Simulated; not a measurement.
# Simulated STM of 1T-PdSeTe, 2 layers, AA, part 2 of 3

Wanted: filled- and empty-state images of 1T-PdSeTe, 2 layers, AA.

Plane-wave DFT, LDA, built-in PAW (the session's first sound run).

So far. Step 2 (Relaxation): The lattice constant a goes from 3.880 to 3.827 Å.

## (3) Images and spectra

This step: plane-wave DFT, LDA, built-in PAW; Tersoff-Hamann images.

In the Tersoff-Hamann model the current follows the density of the states between the Fermi level and the bias, at the tip's place. That density is a faint tail, so the mesh is dense, empty bands are added and converged tightly, and narrow windows give the spectrum.

The cell differs from the one that the last finished run ended in (c 47.221 → 24.527 Å).

The input, input.yaml:

```yaml
crystal:
  lattice:
    - [3.8269354322, 0.0, 0.0]
    - [-1.9134677161, 3.3142233029, 0.0]
    - [0.0, 0.0, 24.527264723]
  atoms:
    - { symbol: Te, position: [0.6666666667, 0.3333333333, 0.3465531153] }
    - { symbol: Pd, position: [0.0, 0.0, 0.4050584328] }
    - { symbol: Se, position: [0.3333333333, 0.6666666667, 0.4552170257] }
    - { symbol: Te, position: [0.6666666667, 0.3333333333, 0.5474510888] }
    - { symbol: Pd, position: [0.0, 0.0, 0.6033156828] }
    - { symbol: Se, position: [0.3333333333, 0.6666666667, 0.6534468847] }
kpoints:
  mp_grid: { grid: [18, 18, 1] }
hamiltonian:
  xc: lda
scf:
  occupations: { method: fermi_dirac, width: 0.05 }
  convergence: { dr2_threshold: 1.0e-09 }
  n_extra_bands: 13
efield:
  axis: 3
  dipole_correction: true
  ramp_position: 0.97
  ramp_width: 0.06
output:
  band_densities:
    - { e_range: [-1.2, 0] }
    - { e_range: [-2.0, 0] }
    - { e_range: [-2.8, 0] }
    - { e_range: [0, 1.2] }
    - { e_range: [0, 2.0] }
    - { e_range: [0, 2.8] }
    - { e_range: [-3.0, -2.8] }
    - { e_range: [-2.8, -2.6] }
    - { e_range: [-2.6, -2.4] }
    - { e_range: [-2.4, -2.2] }
    - { e_range: [-2.2, -2.0] }
    - { e_range: [-2.0, -1.8] }
    - { e_range: [-1.8, -1.6] }
    - { e_range: [-1.6, -1.4] }
    - { e_range: [-1.4, -1.2] }
    - { e_range: [-1.2, -1.0] }
    - { e_range: [-1.0, -0.8] }
    - { e_range: [-0.8, -0.6] }
    - { e_range: [-0.6, -0.4] }
    - { e_range: [-0.4, -0.2] }
    - { e_range: [-0.2, 0.0] }
    - { e_range: [0.0, 0.2] }
    - { e_range: [0.2, 0.4] }
    - { e_range: [0.4, 0.6] }
    - { e_range: [0.6, 0.8] }
    - { e_range: [0.8, 1.0] }
    - { e_range: [1.0, 1.2] }
    - { e_range: [1.2, 1.4] }
    - { e_range: [1.4, 1.6] }
    - { e_range: [1.6, 1.8] }
    - { e_range: [1.8, 2.0] }
    - { e_range: [2.0, 2.2] }
    - { e_range: [2.2, 2.4] }
    - { e_range: [2.4, 2.6] }
    - { e_range: [2.6, 2.8] }
    - { e_range: [2.8, 3.0] }
  band_residual_tolerance: 0.0001
  dos: { projected: true, e_range: [-5, 4] }
  write_potential: true
  write_density: true
  volumetric_format: npy
```

Started as:

```sh
$ dft run input.yaml --threads 2 --pin off --max-ram 3072MiB --backend cpu --events-out ev --progress --plain --runs-dir out
```

Numbers of over 12 decimals in the logs are rounded to 6 here.

The program printed:

```text
[...]
Crystal: 6 atoms, lattice volume = 311.087 Å³
Basis set: ecut = 420 eV, 6117 PW (Γ)
Bands: 63, of which v1, the nominal top of the filled ones, is band 50 counted from 1 (49 counted from 0)
Symmetry: 6 space group operations
[...]
k-points: 37 of 324 (time reversal used)
[...]
SCF iter   1: F=—  HF=-38111.727721 eV  |F-HF|=—  |Δ(HF+E_count)|=         —  Δρ=6.60e-3  dr2=1.97e-1  ethr=1.77e-3  p=-0.058 e·Å  D=-3.37e-2 V/Å  ΔV_dip=0.83 eV  dr2_dipole=1.34e-2  V_vac-E_F(+/−)=5.55/4.72 eV  ⟨swp⟩=9.7  Hψ=11363  notcnv=0  defer=82
efield: sawtooth ramp at fractional position 0.9700 (set: `efield.ramp_position`, or a place that a band, a saddle search or an elastic batch's reference lends), width 0.0600; the density the first Hamiltonian is built on has a dipole p = -0.058 e·Å; the dipole correction subtracts the counter field D = -3.37e-2 V/Å, which shifts the + side's vacuum level by +0.83 eV against the − side's; the planar-averaged density in the ramp window peaks in size at 1.8e-5 e/Å³
[...]
SCF iter   2: F=—  HF=-38111.742382 eV  |F-HF|=—  |Δ(HF+E_count)|=   1.47e-2  Δρ=7.34e-3  dr2=3.71e-1  ethr=1.97e-4  p=-0.056 e·Å  D=-3.25e-2 V/Å  ΔV_dip=0.80 eV  dr2_dipole=1.16e-2  V_vac-E_F(+/−)=5.51/4.71 eV  ⟨swp⟩=3.2  Hψ=5118  notcnv=0  defer=146
[...]
SCF iter  10: F=-38111.695713 eV  HF=-38111.695713 eV  |F-HF|=5.38e-10  |Δ(HF+E_count)|=   3.84e-9  Δρ=2.69e-7  dr2=2.20e-10  ethr=1.00e-12  p=-0.058 e·Å  D=-3.39e-2 V/Å  ΔV_dip=0.83 eV  dr2_dipole=9.93e-13  V_vac-E_F(+/−)=5.53/4.70 eV  ⟨swp⟩=19.6  Hψ=9700  notcnv=0
SCF 1 converged in 10 iterations: F = -38111.695713 eV  dr2 = 2.20e-10
[...]
SCF converged after 10 iterations
Free energy (F): -38111.695713 eV
[...]
Internal energy: -38111.680936 eV  (E = F + TS)
E sigma→0 (E₀):  -38111.688325 eV
Entropy (-TS):   -0.014777 eV (-2.463 meV/atom)
Fermi energy:    2.318991 eV
Dipole field:    D = -0.033927 V/Å  (p = -0.058327 e·Å, saw-weighted, corrected)
Work function:   Φ+ = 5.5329 eV   Φ− = 4.7008 eV
Levels:          The Fermi level and band energies are counted from a zero that moves with the ramp; work functions are not
[...]
--- Band table (eV; the first three rows and the last of 37) ---
  k-point 0: bands = [... 46 lower, 1.5309, 2.1582, 2.1582, 2.8782, 3.8154, 3.8154, 4.4110, 4.4110, ... 9 higher]
  k-point 1: bands = [... 46 lower, 1.4975, 2.0205, 2.1366, 2.9986, 3.6108, 3.7604, 4.1988, 4.3897, ... 9 higher]
  k-point 2: bands = [... 46 lower, 1.3931, 1.7730, 2.0593, 2.7638, 3.5493, 3.6315, 3.7146, 4.3371, ... 9 higher]
  k-point 36: bands = [... 46 lower, -0.0450, 0.2320, 0.4965, 0.6531, 2.0089, 2.8187, 3.7041, 4.2822, ... 9 higher]
--- Band densities, each state counted as filled ---
  window                                       electrons  max residual (eV)  cut levels
  e_range: [-1.2, 0]                            3.135802             2.6e-6           0
  e_range: [-2, 0]                              7.012346             2.6e-6           0
  e_range: [-2.8, 0]                           11.654321             3.2e-6           0
  e_range: [0, 1.2]                             3.944444             4.3e-5           0
  e_range: [0, 2]                               7.888889             4.3e-5           0
  e_range: [0, 2.8]                             8.104938             4.3e-5           0
  e_range: [-3, -2.8]                           1.277778             3.0e-6           0
  e_range: [-2.8, -2.6]                         1.296296             2.1e-6           0
  e_range: [-2.6, -2.4]                         1.160494             3.2e-6           0
  e_range: [-2.4, -2.2]                         1.148148             2.5e-6           0
  e_range: [-2.2, -2]                           1.037037             1.8e-6           0
  e_range: [-2, -1.8]                           0.790123             1.9e-6           0
  e_range: [-1.8, -1.6]                         1.197531             1.9e-6           0
  e_range: [-1.6, -1.4]                         0.629630             1.9e-6           0
  e_range: [-1.4, -1.2]                         1.259259             2.1e-6           0
  e_range: [-1.2, -1]                           0.728395             2.6e-6           0
  e_range: [-1, -0.8]                           0.518519             2.1e-6           0
  e_range: [-0.8, -0.6]                         0.493827             2.0e-6           0
  e_range: [-0.6, -0.4]                         0.629630             2.4e-6           0
  e_range: [-0.4, -0.2]                         0.493827             2.2e-6           0
  e_range: [-0.2, 0]                            0.271605             2.3e-6           0
  e_range: [0, 0.2]                             0.592593             3.7e-5           0
  e_range: [0.2, 0.4]                           0.703704             4.3e-5           0
  e_range: [0.4, 0.6]                           0.500000             3.6e-5           0
  e_range: [0.6, 0.8]                           1.018519             2.5e-5           0
  e_range: [0.8, 1]                             0.833333             2.6e-5           0
  e_range: [1, 1.2]                             0.296296             3.3e-5           0
  e_range: [1.2, 1.4]                           0.938272             3.5e-5           0
  e_range: [1.4, 1.6]                           0.993827             2.7e-5           0
  e_range: [1.6, 1.8]                           0.740741             2.7e-5           0
  e_range: [1.8, 2]                             1.271605             2.9e-5           0
  e_range: [2, 2.2]                             0.216049             3.4e-5           0
  e_range: [2.2, 2.4]                           0.000000                  -           0
  e_range: [2.4, 2.6]                           0.000000                  -           0
  e_range: [2.6, 2.8]                           0.000000                  -           0
  e_range: [2.8, 3]                             0.000000                  -           0
```

Elapsed: 1.9 min, on 2 threads of Arm Neoverse N1, shared host; peak memory 1 GiB.

This step gave:

- energy at zero smearing: -38111.6883 eV
- work function, upper face: 5.533 eV
- work function, lower face: 4.701 eV
- dipole along the normal: -0.05833 e·Å
- decay constant at -1.2 V: 1.304 Å⁻¹
- decay constant at -2 V: 1.340 Å⁻¹
- decay constant at -2.8 V: 1.352 Å⁻¹
- decay constant at +1.2 V: 1.244 Å⁻¹
- decay constant at +2 V: 1.216 Å⁻¹
- decay constant at +2.8 V: 1.216 Å⁻¹
- step between the vacuum levels: 0.8321 eV

Tip height over the top atom over a1 and a2. Constant current at the density 3.172e-04 e/Å^3, sample bias +2 V.

Ten even steps from '0' (2.81 Å) to '9' (3.19 Å):
```
000123345566666665543321000
001234456677777766544321000
012344567778887776544321000
123455677888888776554321101
234456788899988876544321111
334567889999998876543321112
345678899999998876543221122
456778999999998776543222223
456788999999988765433222233
567789999999987765432222234
567889999999887654332222334
567889999998876554322122345
667888999888766543221122345
667788888877665432211122345
567778887776554322111122345
566777777665543221111122345
556666666554432211001122344
455555555443322110001122334
444454444333221110011122333
334444333322211111111122233
333333322222111111111122222
222222222222222222222222222
111111112222222222222222111
000011112223333333332221111
000001122333444444333221100
000011223344555554433221100
000012334455566555443321000
```
Columns: a1 from 0 to 0.963; rows upwards: a2 from 0 to 0.963.

Tip height over the top atom over a1 and a2. Constant current at the density 3.417e-06 e/Å^3, sample bias -1.2 V.

Ten even steps from '0' (4.43 Å) to '9' (4.58 Å):
```
000112344566666665443211000
001123455667777665543211000
011234566777877766543211000
112345667888888766543211101
223456778889888776543221111
234567788999988776543221112
345667899999998766543221122
445678899999988765443222223
456788999999988765433222233
566788999999887665433222334
567789999999877654432222344
567888999988876554332223345
567788898887765543322223345
567788888877655443322233445
566777777766554433222233445
566667766665544332222233445
555666665554433322222233344
445555554444333222222233344
444444444333322222222223333
333333333332222222222222333
222222222222222222222222222
211112222222223333322222222
111111112222333333332222111
000011112233334443333221111
000001122334444444433221100
000011223344555554433221100
000012234455555555443221000
```
Columns: a1 from 0 to 0.963; rows upwards: a2 from 0 to 0.963.

Tip height over the top atom over a1 and a2. Constant current at the density 2.471e-04 e/Å^3, sample bias -2.8 V.

Ten even steps from '_' (2.72 Å) to '@' (3.22 Å):
```
____....::--==++++****##########****++++==--::....____
__....::--==++****################****++==--::....____
....::--==++****####%%%%%%%%%%####****++==--::....____
..::--==++**####%%%%%%%%%%%%%%%%####**++==--::........
::--==++**####%%%%@@@@@@@@@@%%%%####**++==--::........
--==++**####%%%%@@@@@@@@@@@@%%%%####**++==--::::..::::
==++****##%%%%@@@@@@@@@@@@@@%%%%##****++==--::::::::--
==++**##%%%%@@@@@@@@@@@@@@@@%%%%##**++==----::::::----
++**####%%@@@@@@@@@@@@@@@@@@%%####**++==----::::----==
++**##%%%%@@@@@@@@@@@@@@@@%%%%##**++====--::::::--====
**####%%%%@@@@@@@@@@@@@@%%%%####**++==----::::----==++
**####%%%%@@@@@@@@@@@@%%%%####**++====--::::::--====++
**####%%%%@@@@@@@@@@%%%%####**++++==--::::::::--==++++
**####%%%%%%%%%%%%%%%%####**++++==----::::::----==++++
**######%%%%%%%%%%######**++++==----::::::::----==++++
****################****++++==----::::::::::----==++++
++******######******++++====----::::::::::::----====++
++++************++++======----::::::::::::::----======
==++++++++++++++======----::::::::::::::::::::----====
================--------::::::::::::::::::::::--------
--------------------::::::::::::::::::::::::::::------
::::::::::::::::::::::::::::----------::::::::::::::::
............::::::::::--------------------::::::::::..
..............::::------==============------::::......
________....::::----======++++++++======----::::....__
________....::----====++++++++++++++====----::....____
______....::--====++++************++++====--::....____
```
Columns: a1 from 0 to 0.963; rows upwards: a2 from 0 to 0.963.

Tip height over the top atom over a1 and a2. Constant current at the density 4.260e-06 e/Å^3, sample bias -2.8 V.

Values in Å, 12 rows by 16 columns, each cell a mean:
```
4.42 4.44 4.46 4.48 4.50 4.52 4.54 4.54 4.54 4.53 4.52 4.49 4.47 4.45 4.43 4.42
4.44 4.46 4.49 4.52 4.54 4.55 4.56 4.57 4.56 4.54 4.52 4.50 4.47 4.45 4.43 4.43
4.47 4.50 4.52 4.55 4.57 4.58 4.58 4.58 4.57 4.55 4.52 4.50 4.47 4.45 4.45 4.45
4.50 4.52 4.55 4.57 4.58 4.59 4.59 4.58 4.56 4.54 4.51 4.49 4.47 4.46 4.46 4.47
4.52 4.54 4.56 4.58 4.59 4.59 4.58 4.57 4.55 4.53 4.50 4.48 4.47 4.46 4.48 4.49
4.53 4.55 4.56 4.57 4.58 4.57 4.56 4.55 4.53 4.50 4.48 4.47 4.46 4.47 4.48 4.50
4.52 4.54 4.55 4.55 4.55 4.55 4.53 4.52 4.50 4.48 4.47 4.46 4.46 4.47 4.49 4.50
4.51 4.52 4.52 4.52 4.52 4.51 4.50 4.49 4.48 4.47 4.46 4.46 4.46 4.47 4.48 4.50
4.48 4.48 4.49 4.48 4.48 4.48 4.47 4.47 4.46 4.46 4.46 4.46 4.46 4.47 4.47 4.48
4.45 4.45 4.45 4.46 4.46 4.46 4.46 4.47 4.47 4.47 4.47 4.47 4.47 4.46 4.46 4.46
4.43 4.43 4.43 4.44 4.45 4.46 4.48 4.48 4.49 4.49 4.48 4.48 4.47 4.46 4.44 4.43
4.42 4.42 4.43 4.45 4.47 4.49 4.50 4.51 4.51 4.51 4.50 4.49 4.47 4.45 4.43 4.42
```
Columns: a1 from 0 to 0.963; rows upwards: a2 from 0 to 0.963.

Density over a1 and a2. Constant height 4.5 Å over the top atom, sample bias +2.8 V.

Values in units of 1e-5 e/Å³, 12 rows by 16 columns, each cell a mean:
```
0.7 0.8 0.8 0.8 0.8 0.9 0.9 0.9 0.9 0.9 0.9 0.8 0.8 0.8 0.7 0.7
0.8 0.8 0.8 0.9 0.9 0.9 1.0 1.0 1.0 0.9 0.9 0.8 0.8 0.8 0.7 0.7
0.8 0.8 0.9 0.9 1.0 1.0 1.0 1.0 1.0 0.9 0.9 0.8 0.8 0.8 0.8 0.8
0.8 0.9 0.9 1.0 1.0 1.0 1.0 1.0 1.0 0.9 0.9 0.8 0.8 0.8 0.8 0.8
0.9 0.9 1.0 1.0 1.0 1.0 1.0 1.0 0.9 0.9 0.8 0.8 0.8 0.8 0.8 0.8
0.9 0.9 1.0 1.0 1.0 1.0 1.0 0.9 0.9 0.8 0.8 0.7 0.7 0.7 0.8 0.8
0.9 0.9 0.9 0.9 0.9 0.9 0.9 0.8 0.8 0.8 0.7 0.7 0.7 0.7 0.8 0.8
0.8 0.9 0.9 0.9 0.9 0.9 0.8 0.8 0.8 0.7 0.7 0.7 0.7 0.7 0.8 0.8
0.8 0.8 0.8 0.8 0.8 0.8 0.8 0.7 0.7 0.7 0.7 0.7 0.7 0.7 0.8 0.8
0.8 0.8 0.8 0.8 0.8 0.8 0.8 0.7 0.7 0.7 0.7 0.7 0.7 0.8 0.8 0.8
0.7 0.7 0.7 0.8 0.8 0.8 0.8 0.8 0.8 0.8 0.8 0.8 0.8 0.8 0.8 0.7
0.7 0.7 0.7 0.8 0.8 0.8 0.8 0.8 0.8 0.8 0.8 0.8 0.8 0.8 0.7 0.7
```
Columns: a1 from 0 to 0.963; rows upwards: a2 from 0 to 0.963.

Local density of states 4 A over the top atom against energy, zero at the Fermi level; values in e/(Å³ eV):

```tsv
energy (eV)	mean over the cell	over Se (atom 6)	over Pd (atom 5)	over Te (atom 4)
-2.90	2.7e-7	4.4e-7	2.4e-7	1.7e-7
-2.50	5.9e-7	1.0e-6	5.1e-7	2.8e-7
-2.10	1.1e-6	1.7e-6	8.2e-7	8.5e-7
-1.70	3.4e-6	7.6e-6	7.4e-7	2.4e-6
-1.30	8.9e-6	1.3e-5	6.5e-6	7.3e-6
-0.90	8.8e-6	1.1e-5	7.2e-6	8.0e-6
-0.50	2.2e-5	2.7e-5	1.9e-5	2.0e-5
-0.10	6.3e-6	8.9e-6	4.7e-6	5.4e-6
0.10	9.9e-6	1.3e-5	7.8e-6	8.8e-6
0.50	4.2e-6	7.0e-6	3.0e-6	2.8e-6
0.90	1.0e-5	1.3e-5	8.3e-6	9.0e-6
1.30	2.5e-5	3.2e-5	1.9e-5	2.6e-5
1.70	1.5e-5	2.1e-5	1.3e-5	1.1e-5
2.10	5.4e-8	4.5e-16	6.0e-16	6.3e-16
2.50	0	0	0	0
2.90	0	0	0	0
```

States from 0 to 2 eV. Table of planar mean of the window's density by height over the top atom:

```tsv
height over the top atom (Å)	planar mean of the window's density (e/Å³)
1.50	0.0105
1.75	0.00603
2.00	0.00341
2.25	0.00190
2.50	0.00105
2.75	5.8e-4
3.00	3.2e-4
3.25	1.7e-4
3.50	9.4e-5
3.75	5.1e-5
4.00	2.8e-5
4.25	1.5e-5
4.50	8.3e-6
4.75	4.5e-6
5.00	2.5e-6
5.25	1.3e-6
5.50	7.4e-7
5.75	4.1e-7
6.00	2.2e-7
6.25	1.2e-7
6.50	6.8e-8
6.75	3.8e-8
```

Projected DOS per atom over height of the atomic layer and energy from the Fermi level. Layers: Te Pd Se Te Pd Se from below.

Ten even steps from '_' (0.00 states/eV) to '@' (3.71 states/eV), each cell a mean:
```
____________
____________
____________
____________
______..____
..__::==..::
..__..--..::
--......__..
::......__..
::....____..
..____..__::
..__....__::
::__::....::
::..::::..--
::........::
::--::..::..
::==..::==..
..%%..__**__
__++____**__
..@@....@@::
::++....==::
::==....==..
```
Columns: height of the atomic layer (Å) from 8.5 to 16.0 (not evenly spaced); rows upwards: energy from the Fermi level (eV) from -4.97 to 3.92.

Band density in the ca plane at fractional y = 0.000, with atoms of Pd within 0.2 Å of it.

Ten even steps from '0' (0.00 Å⁻³) to '9' (0.21 Å⁻³), each cell a mean:
```
00000000000000000000001664100000000158731000
00000000000000000000000222100000000023210000
00000000000000000000000000000000001111000000
00000000000000000001110000000000111100011110
00000000000000000011110000011000111000011111
00000000000000000011110000011000111100011111
00000000000000000001110000000000011100001110
00000000000000000000000011000000000111100000
00000000000000000000001443100000000136520000
00000000000000000000001674100000000289741000
```
Columns run along c (16.0 Å, from fractional 0.05 to 0.70 of the cell), rows up along a (3.8 Å). Atoms in or near the plane, at fractional coordinates: Pd at (0.41, 0.00), Pd at (0.60, 0.00).

Band density in the ca plane at fractional y = 0.000, with atoms of Pd within 0.2 Å of it.

Ten even steps from '0' (0.00 Å⁻³) to '9' (0.59 Å⁻³), each cell a mean:
```
00000000000000000003752000000000488410000000
00000000000000000001321000000000133100000000
00000000000000000000000000000000000000000000
00000000000000000000000000000000000011000000
00000000000000011100000010000110000011100000
00000000000000001100000000000110000011100000
00000000000000000000000000000000000000000000
00000000000000000000110000000000111100000000
00000000000000000002541000000000266310000000
00000000000000000014763000000001699510000000
```
Columns run along c (16.0 Å, from fractional 0.10 to 0.76 of the cell), rows up along a (3.8 Å). Atoms in or near the plane, at fractional coordinates: Pd at (0.41, 0.00), Pd at (0.60, 0.00).

Band density in the ca plane at fractional y = 0.000, with atoms of Pd within 0.2 Å of it.

Ten even steps from '0' (0.0 Å⁻³) to '9' (1.2 Å⁻³), each cell a mean:
```
00000000000000000000003686200000000258731000
00000000000000000000001242000000000013310000
00000000000000000000000000000000000000000000
00000000000000000000000000000000000000000000
00000000000000000000000000000000000000000000
00000000000000000000000000000000000000000000
00000000000000000000000000000000000000000000
00000000000000000000000111000000000011100000
00000000000000000000001463100000000136520000
00000000000000000000015998300000000289851000
```
Columns run along c (16.0 Å, from fractional 0.05 to 0.70 of the cell), rows up along a (3.8 Å). Atoms in or near the plane, at fractional coordinates: Pd at (0.41, 0.00), Pd at (0.60, 0.00).

By hand: a state at energy E under a flat barrier decays with κ = 0.512 √(barrier in eV) Å⁻¹. For the window at +1.2 V the mean barrier is 5.53 − (+0.60) = 4.93 eV, so κ = 1.14 Å⁻¹ for states at the zone centre; the fit gives 1.24 Å⁻¹. It is larger, as for states with momentum along the surface, which decay faster.

Over the biases and setpoints the corrugation runs from 0.14 to 0.53 Å.

[end of part 2 of 3]

[Logs are printed without paths, hosts, clocks, repeated set-up lines and the standing remarks that a program may print on its own settings, such as how far it seeks lower states.]

[Hosts, paths, dates, database ids (printed as entryN), source tags and the programs' standing remarks are cut or masked in the printed files.]
